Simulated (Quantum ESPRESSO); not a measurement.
# CoC2S2N2: which magnetic order is lowest, part 2 of 3

Aim: find out which collinear order of CoC2S2N2 costs least.

Quantum ESPRESSO 7.5; PBE with U = 3.5 eV on Co d (ortho-atomic projectors); plane waves with GBRV 1.5 PBE potentials, no spin-orbit coupling.

So far, absolute magnetization (μB): step 2 (run 1 (ferro +)) 3.10.

### 3. Start 2: antiferro q=(0,0,1/2) +−

The cell is doubled to 14 atoms to hold this order. The wavevector q is in fractions of the reciprocal vectors of the crystal's primitive cell, as the cells of these inputs are built from it; moments change sign between cells as cos(2π q·R).

pw.in

```
&CONTROL
  calculation = 'scf'
  prefix = 'pwscf'
  outdir = './tmp'
  pseudo_dir = './pseudo'
  disk_io = 'nowf'
/
&SYSTEM
  ibrav = 0
  celldm(1) = 8
  nat = 14
  ntyp = 5
  ecutwfc = 40
  ecutrho = 280
  nbnd = 63
  occupations = 'smearing'
  smearing = 'fd'
  degauss = 0.00367493
  nspin = 2
  starting_magnetization(1) = 0.1765
  starting_magnetization(2) = -0.1765
  starting_magnetization(3) = 0
  starting_magnetization(4) = 0
  starting_magnetization(5) = 0
/
&ELECTRONS
  conv_thr = 2.8d-08
  electron_maxstep = 150
  mixing_beta = 0.3
/
ATOMIC_SPECIES
Co1    58.9332 co_pbe_v1.2.uspp.F.UPF
Co2    58.9332 co_pbe_v1.2.uspp.F.UPF
C      12.0110 c_pbe_v1.2.uspp.F.UPF
S      32.0600 s_pbe_v1.4.uspp.F.UPF
N      14.0070 n_pbe_v1.2.uspp.F.UPF
CELL_PARAMETERS alat
   1.2514593152451   -0.4399565877047    0.0000000000000
   1.2514593152451    0.4399565877047    0.0000000000000
  -0.7961845992594    0.0000000000000    2.8020798004410
ATOMIC_POSITIONS crystal
Co1     0.0000000000    0.0000000000    0.0000000000
Co2     0.0000000000    0.0000000000    0.5000000000
C       0.7644300000    0.7644300000    0.1093100000
C       0.7644300000    0.7644300000    0.6093100000
C       0.2355700000    0.2355700000    0.3906900000
C       0.2355700000    0.2355700000    0.8906900000
S       0.6185200000    0.6185200000    0.1340300000
S       0.6185200000    0.6185200000    0.6340300000
S       0.3814800000    0.3814800000    0.3659700000
S       0.3814800000    0.3814800000    0.8659700000
N       0.8619500000    0.8619500000    0.0864700000
N       0.8619500000    0.8619500000    0.5864700000
N       0.1380500000    0.1380500000    0.4135300000
N       0.1380500000    0.1380500000    0.9135300000
K_POINTS automatic
6 6 3 0 0 0
HUBBARD {ortho-atomic}
U Co1-3d 3.5000
U Co2-3d 3.5000
```

Command:

```bash
$ OMP_NUM_THREADS=1 mpirun -n 4 pw.x -nk 4 -in pw.in > pw.out
```

What it wrote:

```text
[banner, memory and clock lines left out]
Program PWSCF v.7.5 starts

     Message from routine setup:
     using ibrav=0 with symmetry is DISCOURAGED, use correct ibrav instead

     bravais-lattice index     =            0
     lattice parameter (alat)  =       8.0000  a.u.
     unit-cell volume          =    1579.8178 (a.u.)^3
     number of atoms/cell      =           14
     number of atomic types    =            5
     number of electrons       =        94.00
     number of Kohn-Sham states=           63
     kinetic-energy cutoff     =      40.0000  Ry
     charge density cutoff     =     280.0000  Ry
     scf convergence threshold =      2.8E-08
     mixing beta               =       0.3000
     number of iterations used =            8  plain     mixing
     Exchange-correlation= SLA  PW   PBE  PBE
                           (   1   4   3   4   0   0   0)
     Hubbard projectors: ortho-atomic
     Hubbard parameters of DFT+U (Dudarev formulation) in eV:
     U(Co1-3d) =  3.5000
     U(Co2-3d) =  3.5000

     Internal variables: lda_plus_u =T, lda_plus_u_kind = 0

     Internal variables: orbital_resolved =F, hub_pot_fix =F, apply_U = F

     celldm(1)=   8.000000  celldm(2)=   0.000000  celldm(3)=   0.000000
     celldm(4)=   0.000000  celldm(5)=   0.000000  celldm(6)=   0.000000

     crystal axes: (cart. coord. in units of alat)
               a(1) = (   1.251459  -0.439957   0.000000 )
               a(2) = (   1.251459   0.439957   0.000000 )
               a(3) = (  -0.796185   0.000000   2.802080 )

     reciprocal axes: (cart. coord. in units 2 pi/alat)
               b(1) = (  0.399534 -1.136476  0.113524 )
               b(2) = (  0.399534  1.136476  0.113524 )
               b(3) = ( -0.000000  0.000000  0.356878 )

     PseudoPot. # 1 for Co read from file:
     co_pbe_v1.2.uspp.F.UPF
     Pseudo is Ultrasoft + core correction, Zval = 17.0

     PseudoPot. # 2 for Co read from file:
     co_pbe_v1.2.uspp.F.UPF
     Pseudo is Ultrasoft + core correction, Zval = 17.0

     PseudoPot. # 3 for C  read from file:
     c_pbe_v1.2.uspp.F.UPF
     Pseudo is Ultrasoft + core correction, Zval =  4.0

     PseudoPot. # 4 for S  read from file:
     s_pbe_v1.4.uspp.F.UPF
     Pseudo is Ultrasoft + core correction, Zval =  6.0

     PseudoPot. # 5 for N  read from file:
     n_pbe_v1.2.uspp.F.UPF
     Pseudo is Ultrasoft + core correction, Zval =  5.0

     atomic species   valence    mass     pseudopotential
     Co1              17.00    58.93320     Co( 1.00)
     Co2              17.00    58.93320     Co( 1.00)
     C                 4.00    12.01100     C ( 1.00)
     S                 6.00    32.06000     S ( 1.00)
     N                 5.00    14.00700     N ( 1.00)

     Starting magnetic structure
     atomic species   magnetization
     Co1             0.176
     Co2            -0.176
     C               0.000
     S               0.000
     N               0.000

      4 Sym. Ops., with inversion, found

   Cartesian axes

     site n.     atom                  positions (alat units)
         1        Co1    tau(   1) = (   0.0000000   0.0000000   0.0000000  )
         2        Co2    tau(   2) = (  -0.3980923   0.0000000   1.4010399  )
         3        C      tau(   3) = (   1.8262752   0.0000000   0.3062953  )
         4        C      tau(   4) = (   1.4281829   0.0000000   1.7073352  )
         5        C      tau(   5) = (   0.2785512   0.0000000   1.0947446  )
         6        C      tau(   6) = (  -0.1195411   0.0000000   2.4957845  )
         7        S      tau(   7) = (   1.4413926   0.0000000   0.3755628  )
         8        S      tau(   8) = (   1.0433003   0.0000000   1.7766027  )
         9        S      tau(   9) = (   0.6634337   0.0000000   1.0254771  )
        10        S      tau(  10) = (   0.2653414   0.0000000   2.4265170  )
        11        N      tau(  11) = (   2.0885446   0.0000000   0.2422958  )
        12        N      tau(  12) = (   1.6904523   0.0000000   1.6433357  )
        13        N      tau(  13) = (   0.0162817  -0.0000000   1.1587441  )
        14        N      tau(  14) = (  -0.3818106  -0.0000000   2.5597840  )

     number of k points=    34  Fermi-Dirac smearing, width (Ry)=  0.0037
                       cart. coord. in units 2pi/alat
        k(    1) = (   0.0000000   0.0000000   0.0000000), wk =   0.0092593
        k(    2) = (   0.0000000   0.0000000   0.1189593), wk =   0.0185185
        k(    3) = (   0.0665889   0.1894126   0.0189206), wk =   0.0370370
        k(    4) = (   0.0665889   0.1894126   0.1378799), wk =   0.0370370
        k(    5) = (   0.0665889   0.1894126  -0.1000386), wk =   0.0370370
        [... 29 further k-points ...]

     Dense  grid:   125081 G-vectors     FFT dimensions: (  60,  60, 125)

     Smooth grid:    54005 G-vectors     FFT dimensions: (  45,  45,  96)

     Check: negative core charge=   -0.000011
     Generating pointlists ...
     new r_m :   0.1980 (alat units)  1.5840 (a.u.) for type    1
     new r_m :   0.1980 (alat units)  1.5840 (a.u.) for type    2
     new r_m :   0.1114 (alat units)  0.8909 (a.u.) for type    3
     new r_m :   0.1613 (alat units)  1.2905 (a.u.) for type    4
     new r_m :   0.1114 (alat units)  0.8909 (a.u.) for type    5

     Initial potential from superposition of free atoms

     starting charge      91.9996, renormalised to      94.0000

     STARTING HUBBARD OCCUPATIONS:

     =================== HUBBARD OCCUPATIONS ===================
     ------------------------ ATOM    1 ------------------------
     Tr[ns(  1)] (up, down, total) =   5.00000  2.00000  7.00000
     Atomic magnetic moment for atom   1 =   3.00000
     [... lines left out ...]
     ------------------------ ATOM    2 ------------------------
     Tr[ns(  2)] (up, down, total) =   2.00000  5.00000  7.00000
     Atomic magnetic moment for atom   2 =  -3.00000
     [... lines left out ...]
     Number of occupied Hubbard levels =   14.0000

     Atomic wfc used for Hubbard projectors are orthogonalized

     Starting wfcs are   74 randomized atomic wfcs

     Self-consistent Calculation

     iteration #  1     ecut=    40.00 Ry     beta= 0.30
     Davidson diagonalization with overlap
     ethr =  1.00E-02,  avg # of iterations =  3.2

     =================== HUBBARD OCCUPATIONS ===================
     ------------------------ ATOM    1 ------------------------
     Tr[ns(  1)] (up, down, total) =   4.81651  1.32058  6.13708
     Atomic magnetic moment for atom   1 =   3.49593
     [... lines left out ...]
     ------------------------ ATOM    2 ------------------------
     Tr[ns(  2)] (up, down, total) =   1.32061  4.81644  6.13705
     Atomic magnetic moment for atom   2 =  -3.49583
     [... lines left out ...]
     Number of occupied Hubbard levels =   12.2741

     total energy              =    -817.55298340 Ry
     estimated scf accuracy    <       5.78340511 Ry

     total magnetization       =    -0.00 Bohr mag/cell
     absolute magnetization    =     8.00 Bohr mag/cell

     iteration #  2     ecut=    40.00 Ry     beta= 0.30
     Davidson diagonalization with overlap
     ethr =  6.15E-03,  avg # of iterations =  2.2

     total energy              =    -818.11662015 Ry
     estimated scf accuracy    <      12.94698783 Ry

     total magnetization       =     0.00 Bohr mag/cell
     absolute magnetization    =     2.51 Bohr mag/cell

     [... further iterations left out ...]

     iteration # 32     ecut=    40.00 Ry     beta= 0.30
     Davidson diagonalization with overlap
     ethr =  7.66E-10,  avg # of iterations =  3.2

     total energy              =    -819.42221141 Ry
     estimated scf accuracy    <       0.00000004 Ry

     total magnetization       =     0.00 Bohr mag/cell
     absolute magnetization    =     6.18 Bohr mag/cell

     iteration # 33     ecut=    40.00 Ry     beta= 0.30
     Davidson diagonalization with overlap
     ethr =  4.15E-11,  avg # of iterations =  4.6

     Magnetic moment per site  (integrated on atomic sphere of radius R)
     atom   1 (R=0.198)  charge= 14.3570  magn=  2.4465
     atom   2 (R=0.198)  charge= 14.3570  magn= -2.4465
     atom   3 (R=0.111)  charge=  1.0103  magn= -0.0043
     atom   4 (R=0.111)  charge=  1.0082  magn=  0.0043
     atom   5 (R=0.111)  charge=  1.0082  magn=  0.0043
     atom   6 (R=0.111)  charge=  1.0103  magn= -0.0043
     atom   7 (R=0.161)  charge=  1.7863  magn=  0.0454
     atom   8 (R=0.161)  charge=  1.7867  magn= -0.0454
     atom   9 (R=0.161)  charge=  1.7867  magn= -0.0454
     atom  10 (R=0.161)  charge=  1.7863  magn=  0.0454
     atom  11 (R=0.111)  charge=  1.7624  magn=  0.0295
     atom  12 (R=0.111)  charge=  1.7633  magn= -0.0295
     atom  13 (R=0.111)  charge=  1.7633  magn= -0.0295
     atom  14 (R=0.111)  charge=  1.7624  magn=  0.0295

     End of self-consistent calculation

     =================== HUBBARD OCCUPATIONS ===================
     ------------------------ ATOM    1 ------------------------
     Tr[ns(  1)] (up, down, total) =   4.94904  2.37294  7.32198
     Atomic magnetic moment for atom   1 =   2.57610
     [... lines left out ...]
     ------------------------ ATOM    2 ------------------------
     Tr[ns(  2)] (up, down, total) =   2.37289  4.94904  7.32194
     Atomic magnetic moment for atom   2 =  -2.57615
     [... lines left out ...]
     Number of occupied Hubbard levels =   14.6439

     [... lines left out ...]
     the Fermi energy is     4.3834 ev

!    total energy              =    -819.42221913 Ry
     estimated scf accuracy    <       0.00000003 Ry
     smearing contrib. (-TS)   =      -0.00000000 Ry
     internal energy E=F+TS    =    -819.42221913 Ry

     The total energy is F=E-TS. E is the sum of the following terms:
     one-electron contribution =    -714.61593908 Ry
     hartree contribution      =     387.48959706 Ry
     xc contribution           =    -134.60195803 Ry
     ewald contribution        =    -357.81302407 Ry
     Hubbard energy            =       0.11910499 Ry

     total magnetization       =     0.00 Bohr mag/cell
     absolute magnetization    =     6.18 Bohr mag/cell

     convergence has been achieved in  33 iterations
```

The job ended after 5.9 min (4 MPI ranks of Intel Xeon 6975P-C (Granite Rapids), shared host; peak memory 1.6 GiB; 24 min of CPU time).

Spin moment in the atom's sphere by atom:

```
atom  spin moment in the atom's sphere (μB)
 Co1                                   2.45
 Co2                                  -2.45
  C3                                   0.00
  C4                                   0.00
  C5                                   0.00
  C6                                   0.00
  S7                                   0.05
  S8                                  -0.05
  S9                                  -0.05
 S10                                   0.05
 N11                                   0.03
 N12                                  -0.03
 N13                                  -0.03
 N14                                   0.03
```

Numbers from this step:

```yaml
smearing_term_ts: 2.70e-8 eV
magnetization: 0 μB
absolute_magnetization: 6.182 μB
final_state: antiferromagnetic
```

### 4. Start 3: antiferro q=(1/2,1/2,1/2) +−

The cell is doubled to 14 atoms to hold this order.

pw.in

```
&CONTROL
  calculation = 'scf'
  prefix = 'pwscf'
  outdir = './tmp'
  pseudo_dir = './pseudo'
  disk_io = 'nowf'
/
&SYSTEM
  ibrav = 0
  celldm(1) = 8
  nat = 14
  ntyp = 5
  ecutwfc = 40
  ecutrho = 280
  nbnd = 63
  occupations = 'smearing'
  smearing = 'fd'
  degauss = 0.00367493
  nspin = 2
  starting_magnetization(1) = 0.1765
  starting_magnetization(2) = -0.1765
  starting_magnetization(3) = 0
  starting_magnetization(4) = 0
  starting_magnetization(5) = 0
/
&ELECTRONS
  conv_thr = 2.8d-08
  electron_maxstep = 150
  mixing_beta = 0.3
/
ATOMIC_SPECIES
Co1    58.9332 co_pbe_v1.2.uspp.F.UPF
Co2    58.9332 co_pbe_v1.2.uspp.F.UPF
C      12.0110 c_pbe_v1.2.uspp.F.UPF
S      32.0600 s_pbe_v1.4.uspp.F.UPF
N      14.0070 n_pbe_v1.2.uspp.F.UPF
CELL_PARAMETERS alat
   2.5029186304903   -0.8799131754095    0.0000000000000
   2.5029186304903    0.0000000000000    0.0000000000000
   0.8533670156154   -0.4399565877047    1.4010399002205
ATOMIC_POSITIONS crystal
Co1     0.0000000000    0.0000000000    0.0000000000
Co2     0.5000000000    0.0000000000    0.0000000000
C       0.8906900000    0.7644300000    0.2186200000
C       0.3906900000    0.7644300000    0.2186200000
C       0.6093100000    0.2355700000    0.7813800000
C       0.1093100000    0.2355700000    0.7813800000
S       0.8659700000    0.6185200000    0.2680600000
S       0.3659700000    0.6185200000    0.2680600000
S       0.6340300000    0.3814800000    0.7319400000
S       0.1340300000    0.3814800000    0.7319400000
N       0.9135300000    0.8619500000    0.1729400000
N       0.4135300000    0.8619500000    0.1729400000
N       0.5864700000    0.1380500000    0.8270600000
N       0.0864700000    0.1380500000    0.8270600000
K_POINTS automatic
3 6 6 0 0 0
HUBBARD {ortho-atomic}
U Co1-3d 3.5000
U Co2-3d 3.5000
```

What it wrote:

```text
     [... lines left out ...]
Program PWSCF v.7.5 starts
     [... lines left out ...]
     number of atoms/cell      =           14
     [... lines left out ...]
     number of electrons       =        94.00
     number of Kohn-Sham states=           63
     kinetic-energy cutoff     =      40.0000  Ry
     charge density cutoff     =     280.0000  Ry
     scf convergence threshold =      2.8E-08
     [... lines left out ...]
      4 Sym. Ops., with inversion, found
     [... lines left out ...]
     number of k points=    34  Fermi-Dirac smearing, width (Ry)=  0.0037
     [... lines left out ...]
     iteration # 53     ecut=    40.00 Ry     beta= 0.30
     [... lines left out ...]
[key lines of the parts left out:]
total energy              =    -819.43903489 Ry
total magnetization       =    -0.00 Bohr mag/cell
```

Run time: 15 min. Hardware: 4 MPI ranks; peak memory 2.2 GiB.

Residual by cycle:

cycle, log10 residual and a bar from the least value:
```
        1        1.9 ##############################
        6       -1.2 #################
       10       -2.3 ############
       15       -2.2 ############
       20       -1.6 ###############
       24       -1.8 ##############
       29       -1.8 ##############
       33       -1.9 ##############
       38       -1.4 ################
       43       -2.8 ##########
       47       -3.6 #######
       52       -5.2
```

The run was cut off at its time limit.

After 52 cycles the residual stands at 6.7e-6.

### 5. Run 4, typed as antiferro q=(1/2,1/2,0) +−

The cell is doubled to 14 atoms to hold this order.

pw.in

```
&CONTROL
  calculation = 'scf'
  prefix = 'pwscf'
  outdir = './tmp'
  pseudo_dir = './pseudo'
  disk_io = 'nowf'
/
&SYSTEM
  ibrav = 0
  celldm(1) = 8
  nat = 14
  ntyp = 5
  ecutwfc = 40
  ecutrho = 280
  nbnd = 63
  occupations = 'smearing'
  smearing = 'fd'
  degauss = 0.00367493
  nspin = 2
  starting_magnetization(1) = 0.1765
  starting_magnetization(2) = -0.1765
  starting_magnetization(3) = 0
  starting_magnetization(4) = 0
  starting_magnetization(5) = 0
/
&ELECTRONS
  conv_thr = 2.8d-08
  electron_maxstep = 150
  mixing_beta = 0.3
/
ATOMIC_SPECIES
Co1    58.9332 co_pbe_v1.2.uspp.F.UPF
Co2    58.9332 co_pbe_v1.2.uspp.F.UPF
C      12.0110 c_pbe_v1.2.uspp.F.UPF
S      32.0600 s_pbe_v1.4.uspp.F.UPF
N      14.0070 n_pbe_v1.2.uspp.F.UPF
CELL_PARAMETERS alat
   2.5029186304903   -0.8799131754095    0.0000000000000
   2.5029186304903    0.0000000000000    0.0000000000000
  -0.3980922996297    0.0000000000000    1.4010399002205
ATOMIC_POSITIONS crystal
Co1     0.0000000000    0.0000000000    0.0000000000
Co2     0.5000000000    0.0000000000    0.0000000000
C       0.0000000000    0.7644300000    0.2186200000
C       0.5000000000    0.7644300000    0.2186200000
C       0.0000000000    0.2355700000    0.7813800000
C       0.5000000000    0.2355700000    0.7813800000
S       0.0000000000    0.6185200000    0.2680600000
S       0.5000000000    0.6185200000    0.2680600000
S       0.0000000000    0.3814800000    0.7319400000
S       0.5000000000    0.3814800000    0.7319400000
N       0.0000000000    0.8619500000    0.1729400000
N       0.5000000000    0.8619500000    0.1729400000
N       0.0000000000    0.1380500000    0.8270600000
N       0.5000000000    0.1380500000    0.8270600000
K_POINTS automatic
3 6 6 0 0 0
HUBBARD {ortho-atomic}
U Co1-3d 3.5000
U Co2-3d 3.5000
```

What it wrote:

```text
     [... lines left out ...]
Program PWSCF v.7.5 starts
     [... lines left out ...]
     number of atoms/cell      =           14
     [... lines left out ...]
     number of electrons       =        94.00
     number of Kohn-Sham states=           63
     kinetic-energy cutoff     =      40.0000  Ry
     charge density cutoff     =     280.0000  Ry
     scf convergence threshold =      2.8E-08
     [... lines left out ...]
      4 Sym. Ops., with inversion, found
     [... lines left out ...]
     number of k points=    40  Fermi-Dirac smearing, width (Ry)=  0.0037
     [... lines left out ...]
     iteration # 49     ecut=    40.00 Ry     beta= 0.30
     [... lines left out ...]
[key lines of the parts left out:]
total energy              =    -819.42101480 Ry
total magnetization       =    -0.00 Bohr mag/cell
```

Run time: 14 min. Hardware: 4 MPI ranks; peak memory 2 GiB.

Residual by cycle:

cycle, log10 residual and a bar from the least value:
```
        1        1.9 ##############################
        5       -0.5 #####################
       10       -2.3 ##############
       14       -2.3 ##############
       18       -0.9 ###################
       22       -1.8 ###############
       27       -2.1 ##############
       31       -2.1 ##############
       35       -2.0 ###############
       39       -2.1 ###############
       44       -4.1 #######
       48       -5.8
```

The run was cut off at its time limit.

After 48 cycles the residual stands at 1.5e-6.

[end of part 2 of 3]

[Logs and program files are shortened in this print: banners, set-up blocks, solver, clock and traceback lines can be left out without a mark of their own.]

[Logs are printed without paths, hosts, clocks, repeated set-up lines and the standing remarks that a program may print on its own settings, such as how far it seeks lower states.]

[Hosts, paths, dates, database ids (printed as entryN), source tags and the programs' standing remarks are cut or masked in the printed files.]

[Where a cell is said to come from a database of computed structures, the database is the Materials Project.]
